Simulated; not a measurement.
**Lu/ZrS2/Pb: conductance against the thickness of the layer**

Wanted: T(E), the conductance and its decay constant for Lu/ZrS2/Pb. The lower electrode is Lu hcp(0001), the upper one Pb fcc(111); the barrier is ZrS2 1T layers (two layers in the relaxed core). In the first transport cell, after relaxation, the nearest pair of electrode and barrier is Lu–S at 2.78 Å, at a slant, at the lower face and Pb–S at 3.60 Å, at a slant, too long for a bond, at the upper one. A gap without bonds adds to the barrier. All share a net of side 3.67 Å, which strains the lower electrode by +4.3 %, the upper one by +3.2 % and the barrier by +0.0 %, against typed lattice constants near PBE's. The first steps treat the bulk electrodes alone.

Method: PBE+D3(BJ) DFT, plane waves, PAW files, in the first sound run; inputs show where later runs differ.

Most raw output is cut from this account.

**1. Set-up**

The structure is hexagonal, space group P6_3/mmc (No. 194). Conventional cell: a = 3.670 Å, b = 3.670 Å, c = 5.307 Å, α = 90.00°, β = 90.00°, γ = 120.00°. Lu has 12 Lu at 3.40 to 3.67 Å nearest.

**2. Layer spacing of the electrode, 2 atoms, electrode Lu hcp(0001)**

The electrode is held to the junction's net and relaxed along the normal; its spacing is used for the ideal lead layers.

input.yaml

```yaml
crystal:
  lattice:
    - [3.67, 0.0, 0.0]
    - [-1.835, 3.1783132319, 0.0]
    - [0.0, 0.0, 5.3068323864]
  atoms:
    - { symbol: Lu, position: [0.0, 0.0, 0.0] }
    - { symbol: Lu, position: [0.3333333333, 0.6666666667, 0.5] }
kpoints:
  mp_grid: { grid: [12, 12, 6] }
scf:
  occupations: { method: fermi_dirac, width: 0.1 }
  max_iter: 150
hamiltonian:
  xc: pbe
  dispersion: d3bj
relax:
  f_tol: 0.01
  max_steps: 40
  cell: { fix: [a, b, angles] }
```

Launch:

```sh
$ dft run input.yaml --threads 4 --pin off --max-ram 10240MiB --backend cpu --events-out ev --progress --plain --runs-dir out
```

Run time: 7.3 s. Hardware: 4 threads of Arm Neoverse V1, shared host; peak memory 0.44 GiB; 28 s of CPU time.

Step by step:

| step | energy less that of the first step (eV) | largest force component (eV/Å) | pressure (GPa) | volume (Å³) |
| --- | --- | --- | --- | --- |
| 1 | 0.0000 | 0.0000 | -4.15 | 61.90 |
| 2 | -0.0013 | 0.0000 | -3.86 | 61.41 |
| 3* | -0.0012 | 0.0000 | -3.86 | 61.41 |

Relaxation steps marked * repeat the geometry before them on a plane-wave basis chosen anew for their cell, so energy and pressure can jump there.

Forces are held to the 24 operations that the run works with; a distortion that breaks them can't arise in this run.

```
conventional cell, symmetrised  before  after  change
                         a (Å)   3.670  3.670  +0.0 %
                         b (Å)   3.670  3.670  +0.0 %
                         c (Å)   5.307  5.265  -0.8 %
              volume (Å³/atom)   30.95  30.71  -0.8 %
```

Final coordinates:

```cif
data_structure
_symmetry_space_group_name_H-M 'P 1'
_symmetry_Int_Tables_number 1
_cell_length_a 3.6700
_cell_length_b 3.6700
_cell_length_c 5.2649
_cell_angle_alpha 90.000
_cell_angle_beta 90.000
_cell_angle_gamma 120.000
_cell_volume 61.41
loop_
_atom_site_label
_atom_site_type_symbol
_atom_site_fract_x
_atom_site_fract_y
_atom_site_fract_z
_atom_site_occupancy
Lu1 Lu 0.00000 0.00000 0.00000 1
Lu2 Lu 0.33333 0.66667 0.50000 1
```

Numbers from this step:

```yaml
free_energy: -29465.4899 eV
fermi_energy: 12.88 eV
pressure: -3.859 GPa
```

**3. Layer spacing of the electrode, 3 atoms, electrode Pb fcc(111)**

System of this step: Pb. The structure is trigonal, space group R-3m (No. 166). Conventional cell: a = 3.670 Å, b = 3.670 Å, c = 8.518 Å, α = 90.00°, β = 90.00°, γ = 120.00°. Pb has 12 Pb at 3.54 to 3.67 Å nearest.

input.yaml, the sections that differ from step 2:

```yaml
crystal:
  lattice:
    - [3.67, 0.0, 0.0]
    - [-1.835, 3.1783132319, 0.0]
    - [0.0, 0.0, 8.5180273063]
  atoms:
    - { symbol: Pb, position: [0.0, 0.0, 0.0] }
    - { symbol: Pb, position: [0.3333333333, 0.6666666667, 0.3333333333] }
    - { symbol: Pb, position: [0.6666666667, 0.3333333333, 0.6666666667] }
kpoints:
  mp_grid: { grid: [12, 12, 4] }
# scf, hamiltonian, relax: as in step 2
```

It took 9.1 s on 4 threads; peak memory 0.48 GiB; 35 s of CPU time.

Relaxation path:

| step | energy less that of the first step (eV) | largest force component (eV/Å) | pressure (GPa) | volume (Å³) |
| --- | --- | --- | --- | --- |
| 1 | 0.0000 | 0.0000 | -2.96 | 99.36 |
| 2 | -0.0218 | 0.0000 | -2.01 | 96.83 |
| 3 | -0.0226 | 0.0000 | -1.74 | 96.21 |
| 4 | -0.0226 | 0.0000 | -1.77 | 96.28 |
| 5* | -0.0222 | 0.0000 | -1.77 | 96.28 |

Relaxation steps marked * repeat the geometry before them on a plane-wave basis chosen anew for their cell, so energy and pressure can jump there.

The run keeps the 36 symmetry operations that it works with, so distortions that break them were not tested.

```
conventional cell, symmetrised  before  after  change
                         a (Å)   3.670  3.670  +0.0 %
                         b (Å)   3.670  3.670  +0.0 %
                         c (Å)   8.518  8.254  -3.1 %
              volume (Å³/atom)   33.12  32.09  -3.1 %
```

The relaxed structure:

```xyz
3
Lattice="3.6700 0.0000 0.0000 -1.8350 3.1783 0.0000 0.0000 0.0000 8.2537" Properties=species:S:1:pos:R:3 pbc="T T T"
Pb    0.0000    0.0000    0.0000
Pb    0.0000    2.1189    2.7512
Pb    1.8350    1.0594    5.5025
```

This step gave:

| Property | Result |
| --- | --- |
| free energy | -35720.4077 eV |
| Fermi energy | 10.09 eV |
| pressure | -1.768 GPa |

The cell shrank by 3.1 % in volume.

**4. Relaxing the interfaces**

System of this step: Lu/ZrS2/Pb. The cell holds 14 atoms: 4 Lu, 4 S, 2 Zr and 4 Pb. Cell: a = 3.670 Å, b = 3.670 Å, c = 47.008 Å, α = 90.0°, β = 90.0°, γ = 120.0°. Vacuum lies along c.

The starting distances are typed guesses, too rough for a quantity that is exponential in distance. A short slab in vacuum serves: only the barrier and the layers next to it are taken over, and later cells can add or drop layers in the barrier's middle. The dipole correction removes the field that unlike faces would set up across the vacuum. Dispersion is added because the sheets are held by van der Waals forces.

input.yaml

```yaml
crystal:
  lattice:
    - [3.67, 0.0, 0.0]
    - [-1.835, 3.1783132319, 0.0]
    - [0.0, 0.0, 47.0082758859]
  atoms:
    - { symbol: Lu, position: [0.0, 0.0, 0.1701827997] }
    - { symbol: Lu, position: [0.33333333, 0.66666667, 0.2266285243] }
    - { symbol: Lu, position: [0.0, 0.0, 0.2830742489] }
    - { symbol: Lu, position: [0.33333333, 0.66666667, 0.3395199734] }
    - { symbol: S, position: [0.66666667, 0.33333333, 0.4012112383] }
    - { symbol: Zr, position: [0.33333333, 0.66666667, 0.4320568708] }
    - { symbol: S, position: [0.0, 0.0, 0.4629025032] }
    - { symbol: S, position: [0.66666667, 0.33333333, 0.5252319536] }
    - { symbol: Zr, position: [0.33333333, 0.66666667, 0.5560775861] }
    - { symbol: S, position: [0.0, 0.0, 0.5869232185] }
    - { symbol: Pb, position: [0.33333333, 0.66666667, 0.6486144834] }
    - { symbol: Pb, position: [0.66666667, 0.33333333, 0.709015389] }
    - { symbol: Pb, position: [0.0, 0.0, 0.7694162947] }
    - { symbol: Pb, position: [0.33333333, 0.66666667, 0.8298172003] }
kpoints:
  mp_grid: { grid: [8, 8, 1] }
scf:
  occupations: { method: fermi_dirac, width: 0.1 }
  max_iter: 150
hamiltonian:
  xc: pbe
  dispersion: d3bj
efield:
  axis: 3
  dipole_correction: true
relax:
  f_tol: 0.04
  max_steps: 60
output:
  forces: true
```

Wall time 4 min (4 threads); peak memory 1.9 GiB.

Step by step:

```csv
step,energy less that of the first step (eV),largest force component (eV/Å)
1,0.0000,1.6253
2,-0.3512,0.8852
3,-0.6635,0.6737
4,-0.8794,0.2936
5,-0.9755,0.1195
6,-1.0191,0.0625
7,-1.0437,0.0387
8,-1.0469,0.0882
9,-1.0485,0.0323
10,-1.0485,0.0323
```

The run keeps the 6 symmetry operations that it works with, so distortions that break them were not tested.

The atoms that moved most (Å):

| atom | dx | dy | dz | length |
| --- | --- | --- | --- | --- |
| Lu1 | 0.000 | 0.000 | 0.835 | 0.835 |
| Lu2 | 0.000 | 0.000 | 0.760 | 0.760 |
| Lu3 | 0.000 | 0.000 | 0.752 | 0.752 |
| Lu4 | 0.000 | 0.000 | 0.751 | 0.751 |
| Pb14 | 0.000 | 0.000 | -0.418 | 0.418 |
| Zr9 | 0.000 | 0.000 | -0.364 | 0.364 |
| S5 | 0.000 | 0.000 | -0.354 | 0.354 |
| S8 | 0.000 | 0.000 | -0.347 | 0.347 |

Numbers from this step:

```
free energy  : -118545.2205 eV
Fermi energy : 6.356 eV
```

The largest force component on a free atom ends at 0.032 eV/Å. At one or more of this run's solves the program warned of density in the dipole ramp over its bound, where dipole, forces and levels can be off.

**5. The open system: T(E)**

This step: PBE DFT, plane waves, PAW files; ballistic transmission by layer matching between semi-infinite leads.

System of this step: Lu/ZrS2/Pb. The cell holds 25 atoms: 11 Lu, 4 S, 2 Zr and 8 Pb. Cell: a = 3.670 Å, b = 3.670 Å, c = 73.185 Å, α = 90.0°, β = 90.0°, γ = 120.0°. Regions: left electrode, 11 atoms (11 Lu); barrier, 6 atoms (4 S and 2 Zr); right electrode, 8 atoms (8 Pb). Vacuum lies along c.

The relaxed core is set between ideal electrode layers (this cell holds 6 atomic planes between the electrodes; where that differs from the relaxed slab, whole periods were copied in or cut out without a new relaxation), which the solver continues as semi-infinite leads. A wide energy window on a coarse mesh (12×12) shows where the Fermi level lies against the barrier's bands; the projected density of states shows how far the metals' states reach in.

input.yaml

```yaml
crystal:
  lattice:
    - [3.67, 0.0, 0.0]
    - [-1.835, 3.1783132319, 0.0]
    - [0.0, 0.0, 73.1853748336]
  atoms:
    - { symbol: Lu, position: [0.33333333, 0.66666667, 0.0956475254] }
    - { symbol: Lu, position: [0.0, 0.0, 0.1316168669] }
    - { symbol: Lu, position: [0.33333333, 0.66666667, 0.1675862084] }
    - { symbol: Lu, position: [0.0, 0.0, 0.2035555499] }
    - { symbol: Lu, position: [0.33333333, 0.66666667, 0.2395248914] }
    - { symbol: Lu, position: [0.0, 0.0, 0.2754942328] }
    - { symbol: Lu, position: [0.33333333, 0.66666667, 0.3114635743] }
    - { symbol: Lu, position: [0.0, 0.0, 0.3474329158] }
[... 13 atom lines left out ...]
    - { symbol: Pb, position: [0.66666667, 0.33333333, 0.7915738241] }
    - { symbol: Pb, position: [0.0, 0.0, 0.8291667076] }
    - { symbol: Pb, position: [0.33333333, 0.66666667, 0.8667595911] }
    - { symbol: Pb, position: [0.66666667, 0.33333333, 0.9043524746] }
kpoints:
  mp_grid: { grid: [8, 8, 1] }
scf:
  occupations: { method: fermi_dirac, width: 0.1 }
  max_iter: 150
hamiltonian:
  xc: pbe
output:
  transmission:
    kmesh: [12, 12]
    e_range: [-2, 3]
    de: 0.1
    leads: [[4, 6], [21, 22]]
  dos: { projected: true, e_range: [-6, 5], de: 0.05 }
  write_potential: true
  write_density: true
  volumetric_format: npy
  elf: true
```

Wall time 5.4 min (4 threads); peak memory 5.4 GiB.

This run has no spin polarisation although its electron count is odd.

This step gave:

* free energy: -269292.8411 eV
* Fermi energy: 9.033 eV
* level to which the leads are filled: 0 eV from the Fermi level
* transmission at the Fermi level (a spin, zone mean): 0.06710
* channels of the lower lead: 1.458
* channels of the upper lead: 1.382
* potential step in the lower lead: 5.7 meV
* potential step in the upper lead: 32.4 meV

One spin. The transmission, zone mean by energy, zero at the Fermi level:

| energy (eV) | transmission, zone mean |
| --- | --- |
| -2.00 | 0.0201 |
| -1.80 | 0.00864 |
| -1.70 | 0.00431 |
| -1.50 | 8.7e-4 |
| -1.30 | 4.8e-4 |
| -1.10 | 2.6e-4 |
| -1.00 | 2.2e-4 |
| -0.80 | 1.5e-5 |
| -0.60 | 6.0e-5 |
| -0.40 | 0.0108 |
| -0.30 | 0.0129 |
| -0.10 | 0.0453 |
| 0.00 | 0.0671 |
| 0.10 | 0.102 |
| 0.20 | 0.0320 |
| 0.40 | 0.00691 |
| 0.60 | 0.0448 |
| 0.70 | 0.0486 |
| 0.80 | 0.00271 |
| 0.90 | 0.00739 |
| 1.10 | 0.0625 |
| 1.30 | 0.0123 |
| 1.40 | 0.0214 |
| 1.60 | 0.0510 |
| 1.80 | 0.00606 |
| 2.00 | 0.0361 |
| 2.10 | 0.0611 |
| 2.30 | 0.0557 |
| 2.40 | 0.0803 |
| 2.50 | 0.0770 |
| 2.70 | 0.0394 |
| 2.80 | 0.0236 |
| 3.00 | 0.0300 |

One spin. Table of open channels, zone mean by energy, zero at the Fermi level:

```
energy (eV)  lower lead  upper lead
      -2.00       0.896        1.63
      -1.80       0.938        1.51
      -1.50       0.854       0.882
      -1.30       0.833       0.924
      -1.00       0.569        1.17
      -0.80       0.278        1.26
      -0.60       0.431        1.34
      -0.30        1.21        1.30
      -0.10        1.46        1.38
       0.00        1.46        1.38
       0.10         1.5        1.38
       0.40       0.694        1.34
       0.60       0.611        1.55
       0.90       0.694        1.76
       1.10       0.625        1.72
       1.30        1.08        1.72
       1.60        1.07        1.94
       1.80        1.18        2.15
       2.00       0.938        2.03
       2.30        1.40        2.19
       2.50        1.06        2.11
       2.80        1.17        2.38
       3.00        1.08        2.17
```

Transmission over k1 and k2. At 0.0000 eV from the Fermi level; zeros and values more than six decades under the largest are shown at that floor.

log10 of the mean of each cell; the least values stand at a floor. Values, 12 rows by 12 columns:
```
-0.8 -0.3 -0.9 -2.8 -2.8 -0.9 -0.3 -0.8 -1.1 -3.9 -3.9 -1.1
-2.1 -0.9 -0.6 -1.0 -2.4 -1.0 -0.6 -0.9 -2.1 -3.9 -6.3 -3.9
-4.5 -2.8 -1.0 -1.8 -6.3 -6.3 -1.8 -1.0 -2.8 -4.5 -3.9 -3.9
-2.1 -2.8 -2.4 -6.3 -6.3 -6.3 -6.3 -6.3 -2.4 -2.8 -2.1 -1.1
-0.8 -0.9 -1.0 -6.3 -6.3 -6.3 -6.3 -6.3 -6.3 -1.0 -0.9 -0.8
-6.3 -0.3 -0.6 -1.8 -6.3 -6.3 -6.3 -6.3 -6.3 -1.8 -0.6 -0.3
-0.8 -0.8 -0.9 -1.0 -6.3 -6.3 -6.3 -6.3 -6.3 -6.3 -1.0 -0.9
-2.1 -1.1 -2.1 -2.8 -2.4 -6.3 -6.3 -6.3 -6.3 -6.3 -2.4 -2.8
-4.5 -3.9 -3.9 -4.5 -2.8 -1.0 -1.8 -6.3 -6.3 -1.8 -1.0 -2.8
-2.1 -3.9 -6.3 -3.9 -2.1 -0.9 -0.6 -1.0 -2.4 -1.0 -0.6 -0.9
-0.8 -1.1 -3.9 -3.9 -1.1 -0.8 -0.3 -0.9 -2.8 -2.8 -0.9 -0.3
-6.3 -0.8 -2.1 -4.5 -2.1 -0.8 -6.3 -0.8 -2.1 -4.5 -2.1 -0.8
```
Columns: k1 (b1) from -0.5 to 0.417; rows upwards: k2 (b2) from -0.5 to 0.417.

Open channels of the lower lead over k1 and k2. At 0.0000 eV from the Fermi level.

Values, 12 rows by 12 columns:
```
2.00 2.00 2.00 2.00 2.00 2.00 2.00 2.00 2.00 2.00 2.00 2.00
2.00 2.00 2.00 1.00 2.00 1.00 2.00 2.00 2.00 2.00 0.00 2.00
2.00 2.00 1.00 2.00 0.00 0.00 2.00 1.00 2.00 2.00 2.00 2.00
2.00 2.00 2.00 0.00 0.00 0.00 0.00 0.00 2.00 2.00 2.00 2.00
2.00 2.00 1.00 0.00 0.00 0.00 0.00 0.00 0.00 1.00 2.00 2.00
2.00 2.00 2.00 2.00 0.00 0.00 0.00 0.00 0.00 2.00 2.00 2.00
2.00 2.00 2.00 1.00 0.00 0.00 0.00 0.00 0.00 0.00 1.00 2.00
2.00 2.00 2.00 2.00 2.00 0.00 0.00 0.00 0.00 0.00 2.00 2.00
2.00 2.00 2.00 2.00 2.00 1.00 2.00 0.00 0.00 2.00 1.00 2.00
2.00 2.00 0.00 2.00 2.00 2.00 2.00 1.00 2.00 1.00 2.00 2.00
2.00 2.00 2.00 2.00 2.00 2.00 2.00 2.00 2.00 2.00 2.00 2.00
2.00 2.00 2.00 2.00 2.00 2.00 2.00 2.00 2.00 2.00 2.00 2.00
```
Columns: k1 (b1) from -0.5 to 0.417; rows upwards: k2 (b2) from -0.5 to 0.417.

Open channels of the upper lead over k1 and k2. At 0.0000 eV from the Fermi level.

Ten even steps from '_' (0.00) to '@' (3.00):
```
----------------@@****@@
----**********----**@@**
----****----****----****
----**----------**----@@
----**------------**----
__--****----------****--
------**------------**--
--@@----**----------**--
--****----****----****--
--**@@**----**********--
--@@****@@--------------
__----------__----------
```
Columns: k1 (b1) from -0.5 to 0.417; rows upwards: k2 (b2) from -0.5 to 0.417.

Projected DOS an atom over height of the atomic layer and energy from the Fermi level. Layers: Lu Lu Lu Lu Lu Lu Lu Lu Lu Lu Lu S Zr S S Zr S Pb Pb Pb Pb Pb Pb Pb Pb; projections on atoms miss part of the total, and the computed bands can run out at the top of the range; a column is the mean of 2 neighbouring layers, the last of those left over.

Ten even steps from '_' (0 states/eV) to '@' (37 states/eV), each cell a mean:
```
__________________________
__________________________
__________________________
__________________________
__________________________
__________________________
__________________________
__________________________
__________________________
__________________________
__________________________
__________________________
__________________________
__________________________
__________________________
__________________________
__________________________
__________________________
__________________________
==@@@@@@@@==______________
::________________________
::________________________
```
Columns: height of the atomic layer (Å) from 8.32 to 66.2 (not evenly spaced); rows upwards: energy from the Fermi level (eV) from -6 to 2.4.

ELF in the ca plane at fractional y = 0.667, with atoms of Lu and Zr and Pb within 0.2 Å of it. It is the smooth field of the valence electrons, not physical close to the nuclei.

Ten even steps from '0' (0.01) to '9' (0.78), each cell a mean:
```
58998401699974126899841123333223444443234444
69998511699985237999851012222223444443234444
47998401589963125899741123333223444443234444
23676200367632322577520244544323344432223443
63232100133237984233201354344322333321122333
96111000011179688211002452014432332211111222
97100000000188269300002451003433322111111222
95111000011169898211102453114432332211112222
52343100134236874244211355444322333322122333
24786301478732212687520244444323344432233444
```
Columns run along c (16.0 Å, from fractional 0.51 to 0.73 of the cell), rows up along a (3.7 Å). Atoms in or near the plane, at fractional coordinates: Zr at (0.58, 0.33), Pb at (0.64, 0.33).

Electrostatic potential energy in the ca plane at fractional y = 0.667, with atoms of Lu and Zr and Pb within 0.2 Å of it. With pseudopotentials it is smooth inside the atoms' cores, unlike the true potential.

Ten even steps from '0' (-64 eV) to '9' (13 eV), each cell a mean:
```
99999999999888899999999999999999999999999999
99999999998878899999999989999999999999999999
99999999999888899999999999999999999999999999
99988788999989999987789999988788999999999988
99874357899999999853368999874357899999999985
99840015899999998620027899841015899999999862
99730004899999998610016899730004899999999861
99851015899999998630037899851025899999999863
99875457899999999864468999875467999999999986
99988889999888999988889999988888999999999998
```
Columns run along c (16.0 Å, from fractional 0.36 to 0.58 of the cell; values clipped at the 3rd and 97th percentile), rows up along a (3.7 Å). Atoms in or near the plane, at fractional coordinates: Lu at (0.38, 0.33), Lu at (0.46, 0.33), Zr at (0.50, 0.33).

Valence density in the ca plane at fractional y = 0.667, with atoms of Lu and Zr and Pb within 0.2 Å of it. It is the smooth field of the valence electrons, not physical close to the nuclei.

Ten steps, logarithmic in the rise over the least value, from '0' (0 e/Å³) to '9' (38 e/Å³), each cell a mean:
```
00000000000111000000000111100001111000001110
00000000000111000000000111100001111000011110
00000000000011000000000111100001110000001110
00001110000000000011110011011111100000000111
00024542000000000135531000123432000000000013
00147873100000000268852000135543100000000024
00158984100000000379962000145453100000000024
00147863100000000258751000134543100000000024
00013431000000000124421000013331000000000012
00001110000000000001100011001111110000000111
```
Columns run along c (16.0 Å, from fractional 0.36 to 0.58 of the cell), rows up along a (3.7 Å). Atoms in or near the plane, at fractional coordinates: Lu at (0.38, 0.33), Lu at (0.46, 0.33), Zr at (0.50, 0.33).

At the Fermi level the transmission is 0.067, as a zone mean for one spin on this coarse mesh. At the Fermi level the layers of this cell's barrier hold from 0.098 to 1.5 states an eV and atom: none is empty there, through tails of the electrodes' states or through bands of its own. In the worse lead the potential repeats within 32 meV, which the program flags as too much for a lead, so G carries that doubt.

(Continued in part 2 of 3.)

[Logs are printed without paths, hosts, clocks, repeated set-up lines and the standing remarks that a program may print on its own settings, such as how far it seeks lower states.]

[Hosts, paths, dates, database ids (printed as entryN), source tags and the programs' standing remarks are cut or masked in the printed files.]
